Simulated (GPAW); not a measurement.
# Collinear magnetic orders of 1 ML Cr on Ru(0001), fcc site, 3 substrate layers with GPAW, part 2 of 2

A self-consistent run ends on one state, which hangs on the start. Several orders of 1 ML Cr on Ru(0001), fcc site, 3 substrate layers are started in GPAW and their energies compared.

GPAW 26.7.0; PBE; plane waves with GPAW's PAW setups, scalar-relativistic.

So far. Step 2 (Run 1 (ferro +)): After 59 cycles the seed has died away: no moment is left.

### 3. Run 2 (antiferro q=(0,1/2,0) +-)

An opposed order shows whether the pairs that it reverses prefer unlike signs.

This order needs a doubled cell of 8 atoms. Its mesh is chosen so that both cells sample the same points.

Input file order2.py:

```python
import json
import numpy as np
from ase import Atoms
from ase.parallel import paropen, parprint
from gpaw import GPAW

atoms = Atoms(['Ru', 'Ru', 'Ru', 'Ru', 'Ru', 'Ru', 'Cr', 'Cr'],
    cell=[[2.7058, 0.0, 0.0],
         [-2.7058, 4.686584, 0.0],
         [0.0, 0.0, 20.401266]],
    scaled_positions=[[0.0, 0.0, 0.343116],
         [0.0, 0.5, 0.343116],
         [0.666667, 0.1666665, 0.448058],
         [0.666667, 0.6666665, 0.448058],
         [0.0, 0.0, 0.553],
         [0.0, 0.5, 0.553],
         [0.333333, 0.3333335, 0.656884],
         [0.333333, 0.8333335, 0.656884]],
    pbc=True,
    magmoms=[0.0, 0.0, 0.0, 0.0, 0.0, 0.0, 2.5, -2.5])
atoms.calc = GPAW(mode={'name': 'pw', 'ecut': 500},
    xc='PBE',
    kpts={'size': (14, 7, 1), 'gamma': True},
    occupations={'name': 'fermi-dirac', 'width': 0.05},
    convergence={'density': 1e-05, 'energy': 1e-05},
    maxiter=250,
    symmetry={'tolerance': 1e-4},
    txt='order2.txt')
e = atoms.get_potential_energy(force_consistent=True)
res = {'free_energy': e, 'energy_sigma0': atoms.get_potential_energy(), 'fermi_energy': atoms.calc.get_fermi_level()}
res['moments'] = atoms.get_magnetic_moments().tolist()
res['total'] = atoms.get_magnetic_moment()
parprint('site moments (muB):', np.round(res['moments'], 3))
parprint(f"total moment: {res['total']:.3f} muB")
parprint(f'free energy: {e:.6f} eV')
atoms.calc.write('order2.gpw')
with paropen('results.json', 'w') as f:
    json.dump(res, f)
```

Launch:

```sh
> OMP_NUM_THREADS=1 mpirun -n 4 gpaw python order2.py > order2.log
```

Numbers of over 12 decimals in the logs are rounded to 6 here.

The program printed:

```text
site moments (muB): [ 0.03  -0.03  -0.089  0.089  0.055 -0.055  2.679 -2.679]
total moment: 0.000 muB
free energy: -70.661195 eV

--- order2.txt ---
Input parameters:
  mode=PW(ecut=500),
  convergence={'density': 1e-05, 'energy': 1e-05},
  kpts=MonkhorstPack(size=(14, 7, 1), gamma=True),
  maxiter=250,
  occupations=Occupations(name='fermi-dirac', width=0.05),
  symmetry=Symmetry(tolerance=0.0001),
  xc=XC(name='PBE')

Diagonalizing LCAO Hamiltonian
Converting LCAO to pw mode

          Cr
           Cr

         Ru

          Ru
            Ru
              Ru

         Ru
          Ru

Atoms  # Å, Bohr magnetons
|   | symbol |         x |        y |         z |    initial magnetic moments |
|---|--------|-----------|----------|-----------|-----------------------------|
| 0 |     Ru |  0.000000 | 0.000000 |  7.000001 | ( 0.0000,  0.0000,  0.0000) |
| 1 |     Ru | -1.352900 | 2.343292 |  7.000001 | ( 0.0000,  0.0000,  0.0000) |
| 2 |     Ru |  1.352901 | 0.781097 |  9.140950 | ( 0.0000,  0.0000,  0.0000) |
| 3 |     Ru |  0.000001 | 3.124389 |  9.140950 | ( 0.0000,  0.0000,  0.0000) |
| 4 |     Ru |  0.000000 | 0.000000 | 11.281900 | ( 0.0000,  0.0000,  0.0000) |
| 5 |     Ru | -1.352900 | 2.343292 | 11.281900 | ( 0.0000,  0.0000,  0.0000) |
| 6 |     Cr | -0.000001 | 1.562195 | 13.401265 | ( 0.0000,  0.0000,  2.5000) |
| 7 |     Cr | -1.352901 | 3.905487 | 13.401265 | ( 0.0000,  0.0000, -2.5000) |

Unit cell  # Å
| periodic |         x |        y |         z |   lengths |     angles |
|----------|-----------|----------|-----------|-----------|------------|
|      yes |  2.705800 | 0.000000 |  0.000000 |  2.705800 |  90.000000 |
|      yes | -2.705800 | 4.686584 |  0.000000 |  5.411601 |  90.000000 |
|      yes |  0.000000 | 0.000000 | 20.401266 | 20.401266 | 119.999995 |

Number of symmetries: 1

BZ-sampling:
  Number of BZ points: 98
  Number of IBZ points: 50

  Monkhorst-Pack size: [14, 7, 1]
  Monkhorst-Pack shift: [0.035714, 0.0, 0.0]

Plane wave coefficients: 6624
Cutoff: 500.0 eV

Spin-components: 2 (collinear spins)
Bands:           69
Projectors:      48
Spin-degeneracy: 1
Datatype:        complex128

Parallelization:
  kpt:    4
  domain: 1
  band:   1

Density:
  Valence electrons: 108.0
  Components: 2
  Grid points: [ 14  28 108]
  Charge: 0.0  # |e|

Potential:
  Grid points: [ 14  28 108]

[... setups left out ...]
Reference energy: -796635.504797  # eV

eigensolver:
  PPCG
  Converge bands: occupied
  niter=2

density mixing:
  MSR1-Mixer
  Pratt-step length: 0.05
  Maximum mixing coefficient: 0.75
  Old densities: 10
  SVD Regularization: 0.005
  Good broyden scale: 1.0
  Trust region scale: 1.0
  Backstep threshold: 4.0
  History deletion threshold: 6.0
  Fourier metric: weight=20.0, sigma=0.015

occupation numbers:
  Fermi-Dirac:
    width: 0.0500  # eV

poisson solver:
  ecut: 4000.0  # eV

xc functional:
  name: PBE with 2 nearest neighbor stencil

convergence criteria:
- Maximum integral of absolute [dens]ity change: 1e-05 electrons / valence electron
- Maximum [total energy] change in last 3 cyles: 1e-05 eV / valence electron
- Maximum integral of absolute [eigenst]ate change: 4e-08 eV^2 / valence electron
maximum number of iterations: 250

SCF iterations
|iter     |      energy | eigst |  dens |  magmom |
|---------|-------------|-------|-------|---------|
|iter:   1|       0s | -107.261126 | +0.34 |       |  +0.0000|
|iter:   2|      22s | -279.391072 | +1.21 | -0.58 |  -0.0000|
|iter:   3|      45s |  -97.286301 | +0.09 | -0.44 |  -0.0000|
|iter:   4|      67s |  -81.876070 | +0.62 | -0.64 |  -0.0000|
|iter:   5|      90s |  -73.475492 | -0.07 | -0.71 |  +0.0000|
|iter:   6|     112s |  -72.187546 | -1.02 | -1.10 |  +0.0000|
|iter:   7|     135s |  -84.618615 | -0.63 | -1.22 |  +0.0000|
|iter:   8|     159s |  -73.746549 | -1.27 | -0.77 |  +0.0000|
|iter:   9|     182s |  -71.049416 | -1.27 | -1.07 |  +0.0000|
|iter:  10|     205s |  -71.305137 | -2.08 | -1.43 |  +0.0000|
[... 31 iterations left out ...]
|iter:  42|     930s |  -70.612983c| -7.09 | -3.98 |  +0.0004|
|iter:  43|     953s |  -70.613002c| -7.14 | -4.58 |  +0.0003|
|iter:  44|     975s |  -70.612992c| -7.28 | -4.11 |  +0.0002|
|iter:  45|     994s |  -70.612995c| -7.54c| -4.79 |  +0.0002|
|iter:  46|    1016s |  -70.612988c| -8.05c| -4.42 |  +0.0002|
|iter:  47|    1026s |  -70.612986c| -7.77c| -4.86 |  +0.0001|
|iter:  48|    1037s |  -70.612989c| -7.51c| -4.78 |  +0.0001|
|iter:  49|    1047s |  -70.613000c| -7.71c| -4.90 |  +0.0000|
|iter:  50|    1058s |  -70.612989c| -7.97c| -4.53 |  +0.0000|
|iter:  51|    1069s |  -70.612987c| -8.35c| -5.25c|  +0.0000|

Converged in 51 steps
Energy contributions relative to reference atoms: (reference = -796635.504797)

Energy contributions:
  Kinetic:         -46.249652
  Coulomb:          14.708806
  Zero:             -0.910426
  External:          0.000000
  Xc:              -38.113507
  Entropy:          -0.096417
  Spinorbit:         0.000000
  ----------------------------
  Free energy:     -70.661195
  Extrapolated:    -70.612987

dipole moment: (-17.072967, -33.776851, 0.070376)  # |e|*Ang

Total magnetic moment: (0.000000, 0.000000, 0.000004)

Local magnetic moments
|        x |        y |         z |
|----------|----------|-----------|
| 0.000000 | 0.000000 |  0.029786 |  # Ru   0
| 0.000000 | 0.000000 | -0.029772 |  # Ru   1
| 0.000000 | 0.000000 | -0.088649 |  # Ru   2
| 0.000000 | 0.000000 |  0.088626 |  # Ru   3
| 0.000000 | 0.000000 |  0.054598 |  # Ru   4
| 0.000000 | 0.000000 | -0.054565 |  # Ru   5
| 0.000000 | 0.000000 |  2.679333 |  # Cr   6
| 0.000000 | 0.000000 | -2.679344 |  # Cr   7

Fermi level: 2.461
Eigenvalues  # (at kpt = [0.000, 0.000, 0.000])
| band index |      eig [eV] | occ [0-1] |      eig [eV] | occ [0-1] |
|------------|---------------|-----------|---------------|-----------|
|          0 |       -70.726 |     1.000 |       -70.726 |     1.000 |
|        ... |               |           |               |           |
|         45 |         1.181 |     1.000 |         1.181 |     1.000 |
|         46 |         1.397 |     1.000 |         1.397 |     1.000 |
|         47 |         1.451 |     1.000 |         1.451 |     1.000 |
|         48 |         1.590 |     1.000 |         1.590 |     1.000 |
|         49 |         1.759 |     1.000 |         1.759 |     1.000 |
|         50 |         2.127 |     0.999 |         2.127 |     0.999 |
|         51 |         2.162 |     0.997 |         2.162 |     0.997 |
|         52 |         2.367 |     0.866 |         2.367 |     0.866 |
|         53 |         2.461 |     0.497 |         2.461 |     0.497 |
|         54 |         2.538 |     0.177 |         2.538 |     0.177 |
|         55 |         2.860 |     0.000 |         2.860 |     0.000 |
|         56 |         3.091 |     0.000 |         3.091 |     0.000 |
|         57 |         3.323 |     0.000 |         3.323 |     0.000 |
|         58 |         3.455 |     0.000 |         3.455 |     0.000 |
|         59 |         3.484 |     0.000 |         3.484 |     0.000 |
|         60 |         3.573 |     0.000 |         3.573 |     0.000 |
|        ... |               |           |               |           |
|         68 |         5.291 |     0.000 |         5.291 |     0.000 |

No gap
No difference between direct/indirect transitions
```

Elapsed: 18 min, on 4 MPI ranks of Arm Neoverse V1, shared host; peak memory 1.9 GiB.

Spin moment in the augmentation sphere by atom:

| atom | spin moment in the augmentation sphere (μB) |
| --- | --- |
| Ru1 | 0.03 |
| Ru2 | -0.03 |
| Ru3 | -0.09 |
| Ru4 | 0.09 |
| Ru5 | 0.05 |
| Ru6 | -0.05 |
| Cr7 | 2.68 |
| Cr8 | -2.68 |

Numbers from this step:

```yaml
magnetization: 0 μB
final_state: antiferromagnetic
```

It lies 281 meV a seeded atom under the first start, and its largest moment is 2.68 μB against 1.1e-4 μB.

### 4. Order 3, typed as no spin polarisation

A run without seeds gives the energy of the state without moments.

Input file nospin.py:

```python
import json
import numpy as np
from ase import Atoms
from ase.parallel import paropen, parprint
from gpaw import GPAW

atoms = Atoms(['Ru', 'Ru', 'Ru', 'Cr'],
    cell=[[2.7058, 0.0, 0.0],
         [-1.3529, 2.343292, 0.0],
         [0.0, 0.0, 20.401266]],
    scaled_positions=[[0.0, 0.0, 0.343116],
         [0.666667, 0.333333, 0.448058],
         [0.0, 0.0, 0.553],
         [0.333333, 0.666667, 0.656884]],
    pbc=True)
atoms.calc = GPAW(mode={'name': 'pw', 'ecut': 500},
    xc='PBE',
    kpts={'size': (14, 14, 1), 'gamma': True},
    occupations={'name': 'fermi-dirac', 'width': 0.05},
    convergence={'density': 1e-05, 'energy': 1e-05},
    maxiter=250,
    symmetry={'tolerance': 1e-4},
    txt='nospin.txt')
e = atoms.get_potential_energy(force_consistent=True)
res = {'free_energy': e, 'energy_sigma0': atoms.get_potential_energy(), 'fermi_energy': atoms.calc.get_fermi_level()}
parprint(f'free energy: {e:.6f} eV')
atoms.calc.write('nospin.gpw')
with paropen('results.json', 'w') as f:
    json.dump(res, f)
```

Launch:

```sh
> OMP_NUM_THREADS=1 mpirun -n 4 gpaw python nospin.py > nospin.log
```

The program printed:

```text
free energy: -35.049754 eV

--- nospin.txt ---
Input parameters:
  mode=PW(ecut=500),
  convergence={'density': 1e-05, 'energy': 1e-05},
  kpts=MonkhorstPack(size=(14, 14, 1), gamma=True),
  maxiter=250,
  occupations=Occupations(name='fermi-dirac', width=0.05),
  symmetry=Symmetry(tolerance=0.0001),
  xc=XC(name='PBE')

Diagonalizing LCAO Hamiltonian
Converting LCAO to pw mode

        Cr

       Ru

           Ru

[...]
|          0 |       -70.816 |     2.000 |
|        ... |               |           |
|         21 |         0.346 |     2.000 |
|         22 |         0.412 |     2.000 |
|         23 |         0.412 |     2.000 |
|         24 |         1.521 |     2.000 |
[...]
|         33 |         3.266 |     0.000 |
|         34 |         3.428 |     0.000 |
|         35 |         3.888 |     0.000 |
|         36 |         3.888 |     0.000 |

No gap
No difference between direct/indirect transitions

[key lines of the parts left out:]
Free energy:     -35.049754
Converged in 24 steps
dipole moment: (-8.595737, -16.868072, 0.020717)  # |e|*Ang
Fermi level: 2.384
```

Run time: 32 s. Hardware: 4 MPI ranks; peak memory 0.82 GiB; 2.1 min of CPU time.

Numbers from this step:

- final state: non-magnetic (no spin polarisation)

It ends in the same state without moments as the first start; the 4.3e-7 meV between them is numerical noise.

### 5. The states side by side

These are free energies at a smearing of 0.05 eV, so its entropy term is in the differences. They are divided by the number of seeded atoms, so that cells of unlike size compare. Wavevectors q in the names are fractions of the reciprocal vectors of the first run's cell.

Orders:

| start | final state | typed order kept | energy over the lowest (meV a seeded atom) | largest site moment (μB) | net moment (μB a primitive cell) | mesh matched | CPU time (s) |
| --- | --- | --- | --- | --- | --- | --- | --- |
| ferro + | non-magnetic | no | 280.8 | 1.06e-4 | 2.11e-4 | yes | 595.5 |
| antiferro q=(0,1/2,0) +- | antiferromagnetic | yes | 0 | 2.679 | 0 | yes | 4405 |
| no spin polarisation | non-magnetic | - | 280.8 | 0 | 0 | yes | 127.3 |

### 6. Summary of results

| Item | Value |
| --- | --- |
| lowest state found | antiferromagnetic (typed antiferro q=(0,1/2,0) +-) |
| largest site moment | 2.68 μB |
| next state | non-magnetic, 281 meV a seeded atom higher |
| energy gained by spin polarisation | 281 meV a seeded atom |

The lowest state found is antiferromagnetic, reached from the start antiferro q=(0,1/2,0) +-, with moments up to 2.68 μB. 1 start left the typed pattern (a sign turned or a seeded moment died), so such an energy belongs to the state reached, not the one typed. Only 3 starts are shown; other collinear patterns, canted and longer-period orders are not.

[Logs and program files are shortened in this print: banners, set-up blocks, solver, clock and traceback lines can be left out without a mark of their own.]

[Logs are printed without paths, hosts, clocks, repeated set-up lines and the standing remarks that a program may print on its own settings, such as how far it seeks lower states.]

[Hosts, paths, dates, database ids (printed as entryN), source tags and the programs' standing remarks are cut or masked in the printed files.]

[Where a cell is said to come from a database of computed structures, the database is the Materials Project.]
